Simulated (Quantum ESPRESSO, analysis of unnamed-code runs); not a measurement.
# MgO (Fm-3m):H_O (+1), modes by finite differences (Quantum ESPRESSO)

Aim: the highest vibrational modes at H_O in MgO (Fm-3m), charge +1, from forces under small displacements. Model: a cell of 64 host atoms with 1 O taken out and 1 H put in.

Program: Quantum ESPRESSO 7.5. Level of theory: Quantum ESPRESSO plane-wave DFT, PBEsol, GBRV 1.5 PBEsol potentials; relaxation and finite-displacement force constants of a defect supercell. Results are calculated unless marked as measured.

### 1. The starting structure

The cell holds 64 atoms: 32 Mg, 31 O and 1 H. Cell: a = 8.429 Å, b = 8.429 Å, c = 8.429 Å, α = 90.0°, β = 90.0°, γ = 90.0°. It derives from MgO. Nearest the centre at fractional (0.250, 0.500, 0.500): H31 at 0.01 Å, Mg12 at 2.09 Å, Mg27 at 2.10 Å, Mg57 at 2.11 Å, Mg19 at 2.11 Å, Mg28 at 2.11 Å, Mg25 at 2.11 Å, O53 at 2.95 Å. The cell carries charge +1.

The host's cell was relaxed beforehand at this level; the supercell's shortest repeat is 8.4 Å, and it is sampled at the zone centre.

### 2. Relaxation

Harmonic modes want a structure without forces; the start is slightly displaced and has no symmetry.

The input, pw.in:

```
&CONTROL
  calculation = 'relax'
  prefix = 'pwscf'
  outdir = './tmp'
  pseudo_dir = './pseudo'
  tprnfor = .true.
  disk_io = 'low'
  nstep = 90
  forc_conv_thr = 0.00047
  etot_conv_thr = 0.0001
/
&SYSTEM
  ibrav = 0
  nat = 64
  ntyp = 3
  ecutwfc = 45
  ecutrho = 360
  nbnd = 261
  occupations = 'smearing'
  smearing = 'fd'
  degauss = 0.00073499
  tot_charge = 1
  nosym = .true.
/
&ELECTRONS
  conv_thr = 6d-08
  electron_maxstep = 100
  mixing_beta = 0.5
/
&IONS
  ion_dynamics = 'bfgs'
/
ATOMIC_SPECIES
Mg    24.3050 mg_pbesol_v1.4.uspp.F.UPF
O     15.9990 o_pbesol_v1.2.uspp.F.UPF
H      1.0080 h_pbesol_v1.4.uspp.F.UPF
CELL_PARAMETERS angstrom
   8.4292365033    0.0000000000    0.0000000000
   0.0000000000    8.4292365033    0.0000000000
   0.0000000000    0.0000000000    8.4292365033
ATOMIC_POSITIONS crystal
Mg     0.0000021891    0.0005316238   -0.0004878340
Mg    -0.0015848265    0.2491909040    0.2482353445
Mg     0.2501070268    0.0023849406    0.2491241084
Mg     0.2488958521    0.2508716840    0.0006350878
O      0.0001875868   -0.0016557871    0.2499479458
O      0.0012373064    0.2476079425   -0.0008143367
O      0.2466167350   -0.0022947590   -0.0032774054
O      0.2495816505    0.2477445529    0.2504827205
Mg     0.0002789418   -0.0003326475    0.4955213742
Mg    -0.0009586151    0.2499136916    0.7502016357
Mg     0.2472770919   -0.0008501718    0.7482587051
Mg     0.2485606575    0.2518878910    0.4985629754
O     -0.0000578730    0.0015737900    0.7489614710
O     -0.0001987759    0.2501965732    0.5001135010
O      0.2478199879    0.0001354931    0.5024180543
O      0.2472468242    0.2515292892    0.7502123929
Mg    -0.0011415098    0.5035597825    0.0013564569
Mg    -0.0021341593    0.7501326032    0.2510262310
Mg     0.2496640583    0.5012152529    0.2498816311
Mg     0.2511873808    0.7525598806   -0.0012023549
O      0.0003614893    0.4991755346    0.2502264768
O     -0.0021126371    0.7489691209   -0.0003491348
O      0.2515993688    0.5020379462   -0.0023552450
O      0.2485859175    0.7511511780    0.2464544480
Mg    -0.0008242203    0.4998268759    0.5022368840
Mg     0.0012268084    0.7494177170    0.7493441116
Mg     0.2495547721    0.5027111520    0.7492383208
Mg     0.2494595945    0.7506274395    0.4997850865
O     -0.0003510713    0.4980174946    0.7499794973
O     -0.0007893619    0.7520751484    0.5011621844
H      0.2499570359    0.5011893978    0.4993951951
O      0.2518722805    0.7499903914    0.7510381409
Mg     0.4977028289    0.0006169243   -0.0030041940
Mg     0.4963780902    0.2494581771    0.2483985603
Mg     0.7502919353    0.0039945907    0.2485199315
Mg     0.7488896795    0.2503655206    0.0008773273
O      0.4996860818   -0.0003664573    0.2512500473
O      0.5009251864    0.2481605526   -0.0001409048
O      0.7500627937   -0.0018764771    0.0004623890
O      0.7484732488    0.2517298127    0.2503429953
Mg     0.5001589227   -0.0010517471    0.4997889314
Mg     0.4964449693    0.2479866371    0.7506456809
Mg     0.7462121711    0.0015065573    0.7468927854
Mg     0.7513466318    0.2484954206    0.5013862307
O      0.5002330304   -0.0027348294    0.7522228859
O      0.5025655476    0.2498828988    0.4995125604
O      0.7497155134   -0.0017353036    0.5019549578
O      0.7490339126    0.2499089056    0.7485883127
Mg     0.4988858900    0.4977262618    0.0022369807
Mg     0.4997257980    0.7517188774    0.2500237114
Mg     0.7487642946    0.4994186569    0.2490030573
Mg     0.7500141634    0.7493322049   -0.0005337169
O      0.4975467980    0.4985642011    0.2529434295
O      0.4988055267    0.7481242184    0.0006002792
O      0.7525042699    0.4974125338   -0.0003710689
O      0.7488752495    0.7468662296    0.2513078172
Mg     0.4999582811    0.5001271322    0.4986612462
Mg     0.5008092978    0.7490403093    0.7497457008
Mg     0.7480278271    0.4978359201    0.7523766064
Mg     0.7490975967    0.7505190512    0.4999398692
O      0.4992149730    0.4990960730    0.7511212450
O      0.4994628204    0.7497305029    0.5000395437
O      0.7520936208    0.5012109833    0.5006808451
O      0.7489971131    0.7475407582    0.7516897081
K_POINTS gamma
```

On the command line:

```bash
$ OMP_NUM_THREADS=1 mpirun -n 4 pw.x -in pw.in > pw.out
```

Log:

```text
[shortened: banners, details of potentials and solvers, and blank lines are left out]
     gamma-point specific algorithms are used
     one sub-group per band group will be used
     scalapack distributed-memory algorithm (size of sub-group:  2*  2 procs)
     bravais-lattice index     =            0
     lattice parameter (alat)  =      15.9289  a.u.
     unit-cell volume          =    4041.6744 (a.u.)^3
     number of atoms/cell      =           64
     number of atomic types    =            3
     number of electrons       =       506.00
     number of Kohn-Sham states=          261
     kinetic-energy cutoff     =      45.0000  Ry
     charge density cutoff     =     360.0000  Ry
     scf convergence threshold =      6.0E-08
     mixing beta               =       0.5000
     number of iterations used =            8  plain     mixing
     energy convergence thresh.=      1.0E-04
     force convergence thresh. =      4.7E-04
     Exchange-correlation= SLA  PW   PSX  PSC
                           (   1   4  10   8   0   0   0)
     nstep                     =           90
     crystal axes: (cart. coord. in units of alat)
               a(1) = (   1.000000   0.000000   0.000000 )
               a(2) = (   0.000000   1.000000   0.000000 )
               a(3) = (   0.000000   0.000000   1.000000 )
     PseudoPot. # 1 for Mg read from file:
     mg_pbesol_v1.4.uspp.F.UPF
     Pseudo is Ultrasoft, Zval = 10.0
[...]
PseudoPot. # 2 for O  read from file:
     o_pbesol_v1.2.uspp.F.UPF
     Pseudo is Ultrasoft + core correction, Zval =  6.0
[...]
PseudoPot. # 3 for H  read from file:
     h_pbesol_v1.4.uspp.F.UPF
     Pseudo is Ultrasoft, Zval =  1.0
     atomic species   valence    mass     pseudopotential
     Mg               10.00    24.30500     Mg( 1.00)
     O                 6.00    15.99900     O ( 1.00)
     H                 1.00     1.00800     H ( 1.00)
     No symmetry found
     site n.     atom                  positions (alat units)
         1        Mg     tau(   1) = (   0.0000022   0.0005316  -0.0004878  )
         2        Mg     tau(   2) = (  -0.0015848   0.2491909   0.2482353  )
         3        Mg     tau(   3) = (   0.2501070   0.0023849   0.2491241  )
         4        Mg     tau(   4) = (   0.2488959   0.2508717   0.0006351  )
[...]
number of k points=     1  Fermi-Dirac smearing, width (Ry)=  0.0007
                       cart. coord. in units 2pi/alat
        k(    1) = (   0.0000000   0.0000000   0.0000000), wk =   2.0000000
     Dense  grid:   233041 G-vectors     FFT dimensions: ( 100, 100, 100)
     Smooth grid:    82259 G-vectors     FFT dimensions: (  72,  72,  72)
     Check: negative core charge=   -0.000002
     starting charge     497.3927, renormalised to     506.0000
     Self-consistent Calculation
     iteration #  1     ecut=    45.00 Ry     beta= 0.50
     total energy              =   -5009.15615484 Ry
     estimated scf accuracy    <      11.52248037 Ry
     iteration #  2     ecut=    45.00 Ry     beta= 0.50
     total energy              =   -5012.44913252 Ry
     estimated scf accuracy    <       2.30197975 Ry
     iteration #  3     ecut=    45.00 Ry     beta= 0.50
     total energy              =   -5012.70884643 Ry
     estimated scf accuracy    <       0.13581414 Ry
[...]
estimated scf accuracy    <       0.00008109 Ry
     iteration #  8     ecut=    45.00 Ry     beta= 0.50
     total energy              =   -5012.72482100 Ry
     estimated scf accuracy    <       0.00001398 Ry
     iteration #  9     ecut=    45.00 Ry     beta= 0.50
     total energy              =   -5012.72482032 Ry
     estimated scf accuracy    <       0.00000307 Ry
     iteration # 10     ecut=    45.00 Ry     beta= 0.50
     End of self-consistent calculation
          k = 0.0000 0.0000 0.0000 ( 10240 PWs)   bands (ev):
   -65.0382 -65.0359 -65.0282 -64.9403 -64.9127 -64.8852 -64.2824 -64.2712
   -64.2654 -64.2564 -64.2478 -64.2463 -64.2295 -64.1988 -64.1929 -64.1898
   -64.1623 -64.1513 -64.1393 -64.1248 -64.1225 -64.1127 -64.1017 -64.0953
   -64.0684 -64.0549 -64.0515 -64.0473 -64.0306 -63.9429 -63.9074 -63.8978
[...]
the Fermi energy is    10.5614 ev
!    total energy              =   -5012.72482104 Ry
     estimated scf accuracy    <       0.00000003 Ry
     smearing contrib. (-TS)   =       0.00000000 Ry
     internal energy E=F+TS    =   -5012.72482104 Ry
     The total energy is F=E-TS. E is the sum of the following terms:
     one-electron contribution =   -2812.21844565 Ry
     hartree contribution      =    1549.25361895 Ry
     xc contribution           =    -763.26649949 Ry
     ewald contribution        =   -2986.49349485 Ry
     convergence has been achieved in  10 iterations
     Forces acting on atoms (cartesian axes, Ry/au):
     atom    1 type  1   force =    -0.00937908   -0.00643914   -0.00675253
     atom    2 type  1   force =    -0.00584780   -0.00171543   -0.00436309
     atom    3 type  1   force =    -0.00209619   -0.01350083   -0.00006369
     atom    4 type  1   force =    -0.00439534   -0.00126434   -0.00966294
[...]
Total force =     0.228062     Total SCF correction =     0.000284
     BFGS Geometry Optimization
     Energy error            =      5.2E-02 Ry
     Gradient error          =      7.1E-02 Ry/Bohr
     number of scf cycles    =   1
     number of bfgs steps    =   0
     energy             new  =   -5012.7248210435 Ry
     new trust radius        =       0.0714022553 bohr
     new conv_thr            =       0.0000000600 Ry
ATOMIC_POSITIONS (crystal)
Mg              -0.0005866183        0.0001273825       -0.0009117498
Mg              -0.0019519445        0.2490832111        0.2479614349
Mg               0.2499754308        0.0015373751        0.2491201098
Mg               0.2486199177        0.2507923105        0.0000284602
[...]
Check: negative core charge=   -0.000002
     Self-consistent Calculation
[...]
k = 0.0000 0.0000 0.0000 ( 10240 PWs)   bands (ev):
[...]
the Fermi energy is    10.5200 ev
!    total energy              =   -5012.78800346 Ry
[...]
convergence has been achieved in   6 iterations
     Forces acting on atoms (cartesian axes, Ry/au):
[...]
Total force =     0.002029     Total SCF correction =     0.000018
[...]
number of scf cycles    =  11
     number of bfgs steps    =  10
     energy             old  =   -5012.7879921409 Ry
     energy             new  =   -5012.7880034627 Ry
     CASE: energy            _new < energy            _old
     new trust radius        =       0.0012435477 bohr
[...]
ATOMIC_POSITIONS (crystal)
[...]
Self-consistent Calculation
     iteration #  1     ecut=    45.00 Ry     beta= 0.50
     total energy              =   -5012.78800863 Ry
     estimated scf accuracy    <       0.00000179 Ry
     iteration #  2     ecut=    45.00 Ry     beta= 0.50
     total energy              =   -5012.78800890 Ry
     estimated scf accuracy    <       0.00000013 Ry
     iteration #  3     ecut=    45.00 Ry     beta= 0.50
     total energy              =   -5012.78800892 Ry
     estimated scf accuracy    <       0.00000002 Ry
     iteration #  4     ecut=    45.00 Ry     beta= 0.50
     total energy              =   -5012.78800892 Ry
     estimated scf accuracy    <          2.6E-09 Ry
     iteration #  5     ecut=    45.00 Ry     beta= 0.50
     End of self-consistent calculation
          k = 0.0000 0.0000 0.0000 ( 10240 PWs)   bands (ev):
   -64.4701 -64.4686 -64.4684 -64.4679 -64.4675 -64.4671 -64.2970 -64.2956
   -64.2954 -64.2941 -64.2940 -64.2939 -64.2939 -64.2938 -64.2938 -64.2924
   -64.2923 -64.2909 -64.1951 -64.1918 -64.1918 -64.1916 -64.1899 -64.1898
   -64.1838 -64.1830 -64.1828 -64.1828 -64.1824 -64.1821 -64.1821 -64.1811
[...]
the Fermi energy is    10.5192 ev
!    total energy              =   -5012.78800892 Ry
     estimated scf accuracy    <          2.7E-10 Ry
     smearing contrib. (-TS)   =       0.00000000 Ry
     internal energy E=F+TS    =   -5012.78800892 Ry
     The total energy is F=E-TS. E is the sum of the following terms:
     one-electron contribution =   -2822.29311344 Ry
     hartree contribution      =    1554.15108647 Ry
     xc contribution           =    -763.35428490 Ry
     ewald contribution        =   -2981.29169706 Ry
     convergence has been achieved in   5 iterations
     Forces acting on atoms (cartesian axes, Ry/au):
     atom    1 type  1   force =     0.00017742   -0.00020566    0.00015642
     atom    2 type  1   force =     0.00024312   -0.00004726    0.00004419
     atom    3 type  1   force =    -0.00000943   -0.00009769    0.00013309
     atom    4 type  1   force =     0.00005736   -0.00003866    0.00009160
[...]
Total force =     0.001446     Total SCF correction =     0.000041
     Energy error            =      5.5E-06 Ry
     Gradient error          =      2.8E-04 Ry/Bohr
     bfgs converged in  12 scf cycles and  11 bfgs steps
     (criteria: energy <  1.0E-04 Ry, force <  4.7E-04 Ry/Bohr)
     End of BFGS Geometry Optimization
     Final energy             =   -5012.7880089203 Ry
Begin final coordinates
ATOMIC_POSITIONS (crystal)
Mg              -0.0012890673       -0.0000834549       -0.0002046530
Mg              -0.0007455498        0.2498162397        0.2497946838
Mg               0.2493901512       -0.0000740594        0.2484332808
Mg               0.2493815046        0.2485274443       -0.0001616450
[...]
End final coordinates
   JOB DONE.
```

Run time: 4.2 min. Hardware: 4 MPI ranks of Arm Neoverse V2, shared host; peak memory 1.8 GiB.

Step by step:

| step | energy less that of the first step (eV) |
| --- | --- |
| 0 | 0.0000 |
| 1 | -0.5510 |
| 2 | -0.8084 |
| 3 | -0.8359 |
| 4 | -0.8481 |
| 5 | -0.8566 |
| 6 | -0.8580 |
| 7 | -0.8587 |
| 8 | -0.8592 |
| 9 | -0.8595 |
| 10 | -0.8596 |
| 11 | -0.8597 |

The atoms that moved most (Å):

| atom | dx | dy | dz | length |
| --- | --- | --- | --- | --- |
| Mg12 | 0.007 | -0.107 | 0.011 | 0.107 |
| Mg27 | -0.001 | -0.024 | 0.096 | 0.099 |
| Mg19 | -0.002 | -0.011 | -0.089 | 0.090 |
| Mg25 | -0.088 | 0.001 | -0.020 | 0.090 |
| Mg57 | 0.085 | -0.003 | 0.011 | 0.086 |
| Mg28 | 0.000 | 0.084 | 0.001 | 0.084 |
| O24 | 0.007 | -0.035 | 0.053 | 0.064 |
| O46 | -0.051 | 0.024 | 0.003 | 0.056 |

From the first step to the last the energy fell by 0.860 eV, and the largest move was 0.11 Å (Mg12).

### 3. Displaced atoms

Forces at +u and −u give one row of force constants by a central difference; the threshold is tighter, since small differences of forces are read.

7 atoms, the light atom and those nearest to it (Mg12, Mg19, Mg25, Mg27, Mg28, H31 and Mg57) are moved by ±0.015 Å along x, y and z, one at a time: 42 runs. The first:

The input, pw.in:

```
&CONTROL
  calculation = 'scf'
  prefix = 'pwscf'
  outdir = './tmp'
  pseudo_dir = './pseudo'
  tprnfor = .true.
  disk_io = 'low'
/
&SYSTEM
  ibrav = 0
  nat = 64
  ntyp = 3
  ecutwfc = 45
  ecutrho = 360
  nbnd = 261
  occupations = 'smearing'
  smearing = 'fd'
  degauss = 0.00073499
  tot_charge = 1
  nosym = .true.
/
&ELECTRONS
  conv_thr = 1d-09
  electron_maxstep = 100
  mixing_beta = 0.5
  startingpot = 'file'
  startingwfc = 'file'
/
ATOMIC_SPECIES
Mg    24.3050 mg_pbesol_v1.4.uspp.F.UPF
O     15.9990 o_pbesol_v1.2.uspp.F.UPF
H      1.0080 h_pbesol_v1.4.uspp.F.UPF
CELL_PARAMETERS angstrom
   8.4292365033    0.0000000000    0.0000000000
   0.0000000000    8.4292365033    0.0000000000
   0.0000000000    0.0000000000    8.4292365033
ATOMIC_POSITIONS crystal
Mg    -0.0012890673   -0.0000834549   -0.0002046530
Mg    -0.0007455498    0.2498162397    0.2497946838
[... 9 atom lines left out ...]
Mg     0.2511649717    0.2392274523    0.4998261088
[... 6 atom lines left out ...]
Mg     0.2494510424    0.4999157903    0.2392700058
[... 7 atom lines left out ...]
Mg     0.2494115236    0.4998231941    0.7605714504
Mg     0.2494045792    0.7605561442    0.4998575522
[... 2 atom lines left out ...]
H      0.2494990423    0.5001161187    0.4998256607
[... 25 atom lines left out ...]
Mg     0.5100477909    0.4998238856    0.4999905208
[... 6 atom lines left out ...]
O      0.7494240645    0.7490061135    0.7491514588
K_POINTS gamma
```

Log:

```text
[shortened: banners, details of potentials and solvers, and blank lines are left out]
[banner, memory and clock lines left out]
     gamma-point specific algorithms are used
     one sub-group per band group will be used
     bravais-lattice index     =            0
     lattice parameter (alat)  =      15.9289  a.u.
     unit-cell volume          =    4041.6744 (a.u.)^3
     number of atoms/cell      =           64
     number of atomic types    =            3
     number of electrons       =       506.00
     number of Kohn-Sham states=          261
     kinetic-energy cutoff     =      45.0000  Ry
     charge density cutoff     =     360.0000  Ry
     scf convergence threshold =      1.0E-09
     mixing beta               =       0.5000
     number of iterations used =            8  plain     mixing
     Exchange-correlation= SLA  PW   PSX  PSC
                           (   1   4  10   8   0   0   0)
     crystal axes: (cart. coord. in units of alat)
[...]
Check: negative core charge=   -0.000002
     The initial density is read from file :
     ./tmp/pwscf.save/charge-density
     Self-consistent Calculation
     iteration #  1     ecut=    45.00 Ry     beta= 0.50
     total energy              =   -5012.78624912 Ry
     estimated scf accuracy    <       0.11846017 Ry
     iteration #  2     ecut=    45.00 Ry     beta= 0.50
[...]
total energy              =   -5012.78791493 Ry
     estimated scf accuracy    <          8.4E-09 Ry
     iteration #  9     ecut=    45.00 Ry     beta= 0.50
[...]
k = 0.0000 0.0000 0.0000 ( 10240 PWs)   bands (ev):
   -64.4762 -64.4691 -64.4682 -64.4679 -64.4671 -64.4612 -64.3027 -64.2969
[...]
the Fermi energy is    10.5188 ev
!    total energy              =   -5012.78791493 Ry
     estimated scf accuracy    <          8.7E-10 Ry
[...]
convergence has been achieved in   9 iterations
     Forces acting on atoms (cartesian axes, Ry/au):
     atom    1 type  1   force =     0.00017873   -0.00022348    0.00015911
[...]
Total force =     0.007807     Total SCF correction =     0.000063
```

It took 28 s on 4 MPI ranks; peak memory 1.5 GiB.

Force on H31 when it is itself moved (eV/Å):

| move | Fx | Fy | Fz |
| --- | --- | --- | --- |
| −x | 0.0479 | -0.0062 | 0.0018 |
| +x | -0.0528 | -0.0062 | 0.0018 |
| −y | -0.0025 | 0.0441 | 0.0018 |
| +y | -0.0025 | -0.0566 | 0.0018 |
| −z | -0.0025 | -0.0062 | 0.0521 |
| +z | -0.0025 | -0.0062 | -0.0486 |

The 42 runs took 19 min together.

### 4. The modes

The force constants among the moved atoms are symmetrised, corrected on the diagonal by the sum over all atoms, weighted by the masses and diagonalised.

Frequencies (cm⁻¹): 316, 316, 316, 324, 324, 324, 350, 350, 350, 350, 350, 375, 375, 376, 400, 400, 400, 448, 954, 954, 954.

The highest, neighbours within 1.3 cm⁻¹ together:

| mode (cm⁻¹) | modes | mostly on | share |
| --- | --- | --- | --- |
| 954 | 3 | H31 | 0.99 |
| 448 | 1 | 6 Mg atoms | 1.00 |
| 400 | 3 | 6 Mg atoms | 1.00 |
| 375 | 3 | 6 Mg atoms | 0.99 |

With one mass changed (modes that lie mostly on that atom and can be followed):

| atom | new mass (u) | mode (cm⁻¹) | with the new mass (cm⁻¹) | old over new |
| --- | --- | --- | --- | --- |
| H31 | 2.014 | 954 | 677 | 1.408 |
| H31 | 2.014 | 954 | 677 | 1.409 |
| H31 | 2.014 | 954 | 677 | 1.408 |

### 5. Summary of results

* atoms displaced: 7
* highest modes: 954 (3 modes), 448, 400 (3 modes), 375 (3 modes) cm⁻¹
* highest mode lies on: H31, share 0.99

The highest mode lies at 954 cm⁻¹, with a share of 0.99 on H31. In the relaxed cell the nearest neighbours of H31 are Mg28 at 2.20 Å, Mg57 at 2.20 Å and Mg19 at 2.20 Å. A mass of 2.01 u on H31 moves the 954 cm⁻¹ mode to 677 cm⁻¹, a ratio of 1.408 against 1.414 for the atom alone on a fixed wall. The host's spectrum isn't part of this session; modes inside it are discrete here only because the other atoms are held. The runs told in this session's steps took 23 min of wall time together, on 4 MPI ranks. Limits: harmonic modes at zero temperature, one cell at the zone centre, and PBEsol's own bond lengths, which move frequencies by a few per cent; hydrogen in a bridge or a short hydrogen bond is strongly anharmonic, and modes on the outer displaced atoms depend on the cut.

[Logs are printed without paths, hosts, clocks, repeated set-up lines and the standing remarks that a program may print on its own settings, such as how far it seeks lower states.]

[Hosts, paths, dates, database ids (printed as entryN), source tags and the programs' standing remarks are cut or masked in the printed files.]
